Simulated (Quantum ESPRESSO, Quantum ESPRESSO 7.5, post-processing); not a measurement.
# 1T-MnSe2, 1 layer: parallel layout and speed

Aim: which layout of ranks, pools and threads brings 1T-MnSe2, 1 layer to self-consistency fastest, and whether the result stays the same.

Method: plane-wave DFT, PBE, GBRV ultrasoft pseudopotentials, in Quantum ESPRESSO 7.5.

Report form: the programs' logs are mostly left out.

### Step 1. The starting structure

The cell holds 3 atoms: 2 Se and 1 Mn. Its edges and angles: a = 3.490 Å, b = 3.490 Å, c = 19.861 Å, α = 90.0°, β = 90.0°, γ = 120.0°. It derives from MnSe2. Vacuum lies along c.

This sheet is a model structure: its symmetry is held, and its stability is not tested here.

### Step 2. Ground state: 4 ranks, 4 pools, 1 thread a rank

The first run is the reference of the series.

c0.in reads:

```
&control
  prefix = 'c0'
  outdir = './out'
  pseudo_dir = './pseudo'
  calculation = 'scf'
  tprnfor = .true.
/
&system
  ibrav = 0
  nat = 3
  ntyp = 2
  ecutwfc = 40
  ecutrho = 200
  occupations = 'smearing'
  smearing = 'fd'
  degauss = 0.004
  assume_isolated = 'esm'
  esm_bc = 'bc1'
  nspin = 2
  starting_magnetization(2) = 0.67
/
&electrons
  conv_thr = 1e-07
  mixing_beta = 0.4
  electron_maxstep = 120
  mixing_mode = 'local-TF'
/
ATOMIC_SPECIES
  Se  78.9710  se_pbe_v1.uspp.F.UPF
  Mn  54.9380  mn_pbe_v1.5.uspp.F.UPF
CELL_PARAMETERS angstrom
  3.49000000000000 0.00000000000000 0.00000000000000
  -1.74500000000000 3.02242865920769 0.00000000000000
  0.00000000000000 0.00000000000000 19.86063466151598
ATOMIC_POSITIONS crystal
  Se  0.666666666667 0.333333333333 -0.072017705131
  Mn  0.000000000000 0.000000000000 0.000000000000
  Se  0.333333333333 0.666666666667 0.072017705131
K_POINTS automatic
  12 12 1 0 0 0
```

The run is started by

```bash
$ OMP_NUM_THREADS=1 mpirun -n 4 pw.x -nk 4 -in c0.in > c0.out
```

The job ended after 63 s (4 MPI ranks of Arm Neoverse V2, shared host; peak memory 0.65 GiB; 4.2 min of CPU time).

Read from the output:

| Item | Value |
| --- | --- |
| free energy | -4061.5530 eV |
| energy at zero smearing | -4061.5479 eV |
| Fermi energy | -5.093 eV |
| magnetization | 2.85 μB |
| absolute magnetization | 3.33 μB |
| site moments | -0.0752, 2.869, -0.0752 μB |
| vacuum line at the lower end of the cell, over the Fermi level | 5.093 eV |
| vacuum line at the upper end of the cell, over the Fermi level | 5.092 eV |

Electrostatic potential energy of an electron; zero at the Fermi level. The potential energy, planar mean by z:

| z (Å) | potential energy, planar mean (eV) |
| --- | --- |
| -9.5 | 5.09 |
| -9.0 | 5.09 |
| -8.5 | 5.09 |
| -8.0 | 5.09 |
| -7.5 | 5.09 |
| -7.0 | 5.09 |
| -6.5 | 5.09 |
| -6.0 | 5.09 |
| -5.5 | 5.09 |
| -5.0 | 5.09 |
| -4.5 | 5.09 |
| -4.0 | 5.07 |
| -3.5 | 4.98 |
| -3.0 | 4.62 |
| -2.5 | 3.01 |
| -2.0 | -3.89 |
| -1.5 | -13.9 |
| -1.0 | -9.37 |
| -0.5 | -7.14 |
| 0.0 | -15.4 |
| 0.5 | -7.14 |
| 1.0 | -9.37 |
| 1.5 | -13.9 |
| 2.0 | -3.89 |
| 2.5 | 3.01 |
| 3.0 | 4.62 |
| 3.5 | 4.98 |
| 4.0 | 5.07 |
| 4.5 | 5.09 |
| 5.0 | 5.09 |
| 5.5 | 5.09 |
| 6.0 | 5.09 |
| 6.5 | 5.09 |
| 7.0 | 5.09 |
| 7.5 | 5.09 |
| 8.0 | 5.09 |
| 8.5 | 5.09 |
| 9.0 | 5.09 |
| 9.5 | 5.09 |

The program's own clock; routines nest. Time by routine:

| routine | wall time (s) | calls |
| --- | --- | --- |
| PWSCF | 62 | 1 |
| electrons | 60.36 | 1 |
| c_bands | 40.09 | 24 |
| cegterg | 34.46 | 240 |
| h_psi | 27.19 | 1639 |
| fftw | 25.06 | 30336 |
| vloc_psi | 23.43 | 1639 |
| sum_band | 8.76 | 24 |
| mix_rho | 6.4 | 24 |
| ffts | 3.81 | 2927 |
| newd | 2.65 | 25 |
| v_of_rho | 2.44 | 25 |
| calbec | 2.37 | 1919 |
| add_vuspsi | 1.9 | 1639 |

The vacuum levels are read from the outermost 0.7 Å of the cell on either side.

The run needed 24 iterations to bring the estimated error under 1e-07 Ry; the largest force on any atom, held or free, is 0.01 eV/Å. The cell keeps a moment of 2.9 μB.

Inside the slab this potential holds the local part of the pseudopotentials, which can be repulsive at the nuclei; only its value in the vacuum has a meaning of its own.

### Step 3. Ground state: 4 ranks, 2 pools, 1 thread a rank

c1.in is the input of step 2 with these lines changed:

```diff
@@ -1,3 +1,3 @@
 &control
-  prefix = 'c0'
+  prefix = 'c1'
   outdir = './out'
```

The run is started by

```bash
$ OMP_NUM_THREADS=1 mpirun -n 4 pw.x -nk 2 -in c1.in > c1.out
```

It took 59 s on 4 MPI ranks; peak memory 0.46 GiB.

Read from the output:

```
Fermi energy                                                   : -5.092 eV
site moments                                                   : -0.0753, 2.869, -0.0753 μB
vacuum line at the lower end of the cell, over the Fermi level : 5.092 eV
```

The program's own clock; routines nest. Time by routine:

| routine | wall time (s) | calls |
| --- | --- | --- |
| PWSCF | 58.66 | 1 |
| electrons | 57.27 | 1 |
| c_bands | 41.28 | 24 |
| cegterg | 36.23 | 456 |
| h_psi | 29.3 | 2797 |
| fftw | 28.04 | 56388 |
| vloc_psi | 25.79 | 2797 |
| sum_band | 9.09 | 24 |
| mix_rho | 3.24 | 24 |
| newd | 2.5 | 25 |
| calbec | 2.28 | 3329 |
| ffts | 1.9 | 2927 |
| add_vuspsi | 1.73 | 2797 |
| h_psi:calbec | 1.69 | 2797 |

Counted from each run's own zero (the Fermi level), the vacuum level differs from the first run's by -0 meV.

### Step 4. Ground state: 4 ranks, 1 pool, 1 thread a rank

c2.in is the input of step 3 with these lines changed:

```diff
@@ -1,3 +1,3 @@
 &control
-  prefix = 'c1'
+  prefix = 'c2'
   outdir = './out'
```

The run is started by

```bash
$ OMP_NUM_THREADS=1 mpirun -n 4 pw.x -nk 1 -in c2.in > c2.out
```

It took 57 s on 4 MPI ranks; peak memory 0.51 GiB.

Read from the output:

* Fermi energy: -5.093 eV
* vacuum line at the lower end of the cell, over the Fermi level: 5.093 eV
* vacuum line at the upper end of the cell, over the Fermi level: 5.093 eV

The program's own clock; routines nest. Time by routine:

| routine | wall time (s) | calls |
| --- | --- | --- |
| PWSCF | 56.01 | 1 |
| electrons | 54.63 | 1 |
| c_bands | 41.5 | 23 |
| cegterg | 40.13 | 874 |
| h_psi | 31.68 | 5846 |
| fftw | 29.94 | 117078 |
| vloc_psi | 27.88 | 5846 |
| sum_band | 8.69 | 23 |
| calbec | 2.45 | 6872 |
| newd | 2.23 | 24 |
| h_psi:calbec | 1.88 | 5846 |
| add_vuspsi | 1.8 | 5846 |
| s_psi | 1.73 | 5846 |
| mix_rho | 1.65 | 23 |

Counted from each run's own zero (the Fermi level), the vacuum level differs from the first run's by +1 meV.

### Step 5. SCF with pw.x: 2 ranks, 2 pools, 2 threads a rank

c3.in is the input of step 4 with these lines changed:

```diff
@@ -1,3 +1,3 @@
 &control
-  prefix = 'c2'
+  prefix = 'c3'
   outdir = './out'
```

The run is started by

```bash
$ OMP_NUM_THREADS=2 mpirun -n 2 pw.x -nk 2 -in c3.in > c3.out
```

Wall time 4.4 min (2 MPI ranks); peak memory 0.48 GiB; 11 min of CPU time.

Numbers from this step:

- Fermi energy: -5.094 eV
- site moments: -0.0754, 2.869, -0.0754 μB
- vacuum line at the lower end of the cell, over the Fermi level: 5.094 eV
- vacuum line at the upper end of the cell, over the Fermi level: 5.094 eV

The program's own clock; routines nest. Time by routine:

| routine | wall time (s) | calls |
| --- | --- | --- |
| PWSCF | 265.2 | 1 |
| electrons | 260.6 | 1 |
| fftw | 211.6 | 56898 |
| c_bands | 211.3 | 24 |
| cegterg | 194.9 | 456 |
| h_psi | 189.6 | 2822 |
| vloc_psi | 185.7 | 2822 |
| sum_band | 39.29 | 24 |
| newd | 4.62 | 25 |
| init_run | 3.9 | 1 |
| mix_rho | 3.83 | 24 |
| wfcinit | 3.29 | 1 |
| calbec | 2.51 | 3354 |
| ffts | 2.07 | 2927 |

Counted from each run's own zero (the Fermi level), the vacuum level differs from the first run's by +2 meV.

### Step 6. Ground state: 2 ranks, 1 pool, 2 threads a rank

c4.in is the input of step 5 with these lines changed:

```diff
@@ -1,3 +1,3 @@
 &control
-  prefix = 'c3'
+  prefix = 'c4'
   outdir = './out'
```

The run is started by

```bash
$ OMP_NUM_THREADS=2 mpirun -n 2 pw.x -nk 1 -in c4.in > c4.out
```

Elapsed: 68 s, on 2 MPI ranks; peak memory 0.43 GiB.

Numbers from this step:

```
Fermi energy                                                   : -5.093 eV
site moments                                                   : -0.0753, 2.869, -0.0753 μB
vacuum line at the lower end of the cell, over the Fermi level : 5.093 eV
vacuum line at the upper end of the cell, over the Fermi level : 5.093 eV
```

The program's own clock; routines nest. Time by routine:

| routine | wall time (s) | calls |
| --- | --- | --- |
| PWSCF | 67.01 | 1 |
| electrons | 65.15 | 1 |
| c_bands | 47.18 | 20 |
| cegterg | 44.85 | 760 |
| h_psi | 36.38 | 5270 |
| fftw | 32.55 | 103228 |
| vloc_psi | 32.5 | 5270 |
| sum_band | 11.7 | 20 |
| newd | 3.75 | 21 |
| calbec | 2.46 | 6182 |
| h_psi:calbec | 1.9 | 5270 |
| mix_rho | 1.89 | 20 |
| add_vuspsi | 1.82 | 5270 |
| s_psi | 1.66 | 5270 |

Counted from each run's own zero (the Fermi level), the vacuum level differs from the first run's by +1 meV.

### Step 7. Ground state: 1 rank, 1 pool, 4 threads a rank

c5.in is the input of step 6 with these lines changed:

```diff
@@ -1,3 +1,3 @@
 &control
-  prefix = 'c4'
+  prefix = 'c5'
   outdir = './out'
```

The run is started by

```bash
$ OMP_NUM_THREADS=4 pw.x -nk 1 -in c5.in > c5.out
```

Run time: 12 min. Hardware: 1 MPI rank; peak memory 0.38 GiB.

Numbers from this step:

```
Fermi energy                                                   : -5.092 eV
vacuum line at the lower end of the cell, over the Fermi level : 5.092 eV
vacuum line at the upper end of the cell, over the Fermi level : 5.092 eV
```

The program's own clock; routines nest. Time by routine:

| routine | wall time (s) | calls |
| --- | --- | --- |
| PWSCF | 721 | 1 |
| electrons | 709 | 1 |
| fftw | 665 | 107850 |
| c_bands | 596.5 | 21 |
| cegterg | 591.8 | 798 |
| h_psi | 590.9 | 5706 |
| vloc_psi | 586.2 | 5706 |
| sum_band | 102.1 | 21 |
| init_run | 11.12 | 1 |
| wfcinit | 10.33 | 1 |
| newd | 7.23 | 22 |
| calbec | 2.91 | 6656 |
| init_us_2 | 2.39 | 1672 |
| add_vuspsi | 2.25 | 5706 |

Counted from each run's own zero (the Fermi level), the vacuum level differs from the first run's by -1 meV.

### Step 8. Self-consistent run: 2 ranks, 2 pools, 1 thread a rank

c6.in is the input of step 7 with these lines changed:

```diff
@@ -1,3 +1,3 @@
 &control
-  prefix = 'c5'
+  prefix = 'c6'
   outdir = './out'
```

The run is started by

```bash
$ OMP_NUM_THREADS=1 mpirun -n 2 pw.x -nk 2 -in c6.in > c6.out
```

It took 1.8 min on 2 MPI ranks; peak memory 0.47 GiB.

Numbers from this step:

* Fermi energy: -5.094 eV
* vacuum line at the lower end of the cell, over the Fermi level: 5.094 eV
* vacuum line at the upper end of the cell, over the Fermi level: 5.094 eV

The program's own clock; routines nest. Time by routine:

| routine | wall time (s) | calls |
| --- | --- | --- |
| PWSCF | 108.6 | 1 |
| electrons | 106.2 | 1 |
| c_bands | 78.19 | 23 |
| cegterg | 69.67 | 445 |
| h_psi | 54.82 | 2916 |
| fftw | 50.03 | 61216 |
| vloc_psi | 47.37 | 2916 |
| sum_band | 15.45 | 23 |
| mix_rho | 6.08 | 23 |
| calbec | 4.63 | 3429 |
| newd | 4.24 | 24 |
| add_vuspsi | 3.76 | 2916 |
| s_psi | 3.63 | 2916 |
| ffts | 3.63 | 2800 |

Counted from each run's own zero (the Fermi level), the vacuum level differs from the first run's by +1 meV.

### Step 9. Self-consistent run: 1 rank, 1 pool, 1 thread a rank

c7.in is the input of step 8 with these lines changed:

```diff
@@ -1,3 +1,3 @@
 &control
-  prefix = 'c6'
+  prefix = 'c7'
   outdir = './out'
```

The run is started by

```bash
$ OMP_NUM_THREADS=1 pw.x -nk 1 -in c7.in > c7.out
```

It took 2.9 min on 1 MPI rank; peak memory 0.38 GiB.

This step gave:

| Property | Result |
| --- | --- |
| site moments | -0.0754, 2.869, -0.0754 μB |

The program's own clock; routines nest. Time by routine:

| routine | wall time (s) | calls |
| --- | --- | --- |
| PWSCF | 176.5 | 1 |
| electrons | 172.4 | 1 |
| c_bands | 127.8 | 22 |
| cegterg | 122.8 | 836 |
| h_psi | 96.89 | 5837 |
| fftw | 89.06 | 108444 |
| vloc_psi | 83.52 | 5837 |
| sum_band | 29.17 | 22 |
| calbec | 8.43 | 6825 |
| newd | 7.72 | 23 |
| add_vuspsi | 6.75 | 5837 |
| s_psi | 6.48 | 5837 |
| h_psi:calbec | 6.32 | 5837 |
| mix_rho | 5.81 | 22 |

Counted from each run's own zero (the Fermi level), the vacuum level differs from the first run's by +1 meV.

### Step 10. The series side by side

All levels:

| level | vacuum level over the Fermi level (eV) | its change from the first (meV) | energy from the first (meV an atom) | SCF iterations | wall time (s) | peak memory (GiB) | CPU time (s) |
| --- | --- | --- | --- | --- | --- | --- | --- |
| 4 ranks, 4 pools, 1 thread a rank | 5.092 | 0 | 0 | 24 | 62.52 | 0.65 | 249.8 |
| 4 ranks, 2 pools, 1 thread a rank | 5.092 | -0.3 | 9.75e-4 | 24 | 59.18 | 0.46 | 236.4 |
| 4 ranks, 1 pool, 1 thread a rank | 5.093 | 0.8 | 1.13e-4 | 23 | 56.52 | 0.51 | 225.8 |
| 2 ranks, 2 pools, 2 threads a rank | 5.094 | 1.8 | 0.001156 | 24 | 265.7 | 0.48 | 668 |
| 2 ranks, 1 pool, 2 threads a rank | 5.093 | 0.6 | 5.44e-4 | 20 | 67.53 | 0.43 | 207.3 |
| 1 rank, 1 pool, 4 threads a rank | 5.092 | -0.5 | -2.49e-4 | 21 | 721.5 | 0.38 | 1302 |
| 2 ranks, 2 pools, 1 thread a rank | 5.094 | 1.1 | 8.84e-4 | 23 | 109.1 | 0.47 | 218.1 |
| 1 rank, 1 pool, 1 thread a rank | 5.094 | 1.3 | -2.27e-4 | 22 | 177 | 0.38 | 176.9 |

### Step 11. By hand

Efficiency = (t₁ n₁)/(t₂ n₂) an iteration = (177.0/22 × 1) / (56.5/23 × 4) = 0.82.

### Step 12. What came out

```
fastest                            : 4 ranks, 1 pool, 1 thread a rank: 57 s, 23 iterations
slowest that converged             : 1 rank, 1 pool, 4 threads a rank: 12 min, 21 iterations
largest change of the vacuum level : 2 meV
```

**Reading.** The fastest choice is 4 ranks, 1 pool, 1 thread a rank: 57 s, 23 iterations. From 1 to 4 cores the time an iteration falls from 8.0 to 2.5 s, a parallel efficiency of 82 % by this measure and of 78 % in wall time; iterations differ in number and cost. On all 4 cores the layouts span 2.5 s (4 ranks, 1 pool, 1 thread a rank) to 34 s an iteration (1 rank, 1 pool, 4 threads a rank), and 0.38 to 0.65 GiB. Some layouts with several threads a rank ran hardly faster than one core, or slower; the cause (binding, or neighbours on the host) was not examined. The vacuum level differs by up to 2 meV between layouts, the slack that the SCF threshold leaves. Iteration counts run from 20 to 24 with the layout alone. The times come from a shared host and are rough. Peak memory is sampled during the run and can miss the peak. The geometry is as built, not relaxed.

[Logs are printed without paths, hosts, clocks, repeated set-up lines and the standing remarks that a program may print on its own settings, such as how far it seeks lower states.]

[Hosts, paths, dates, database ids (printed as entryN), source tags and the programs' standing remarks are cut or masked in the printed files.]

[Maps of the electrostatic potential energy from the unnamed code leave out the sawtooth potential of an applied field or a dipole correction, so their vacuum need not be flat; planar profiles and work functions include it.]
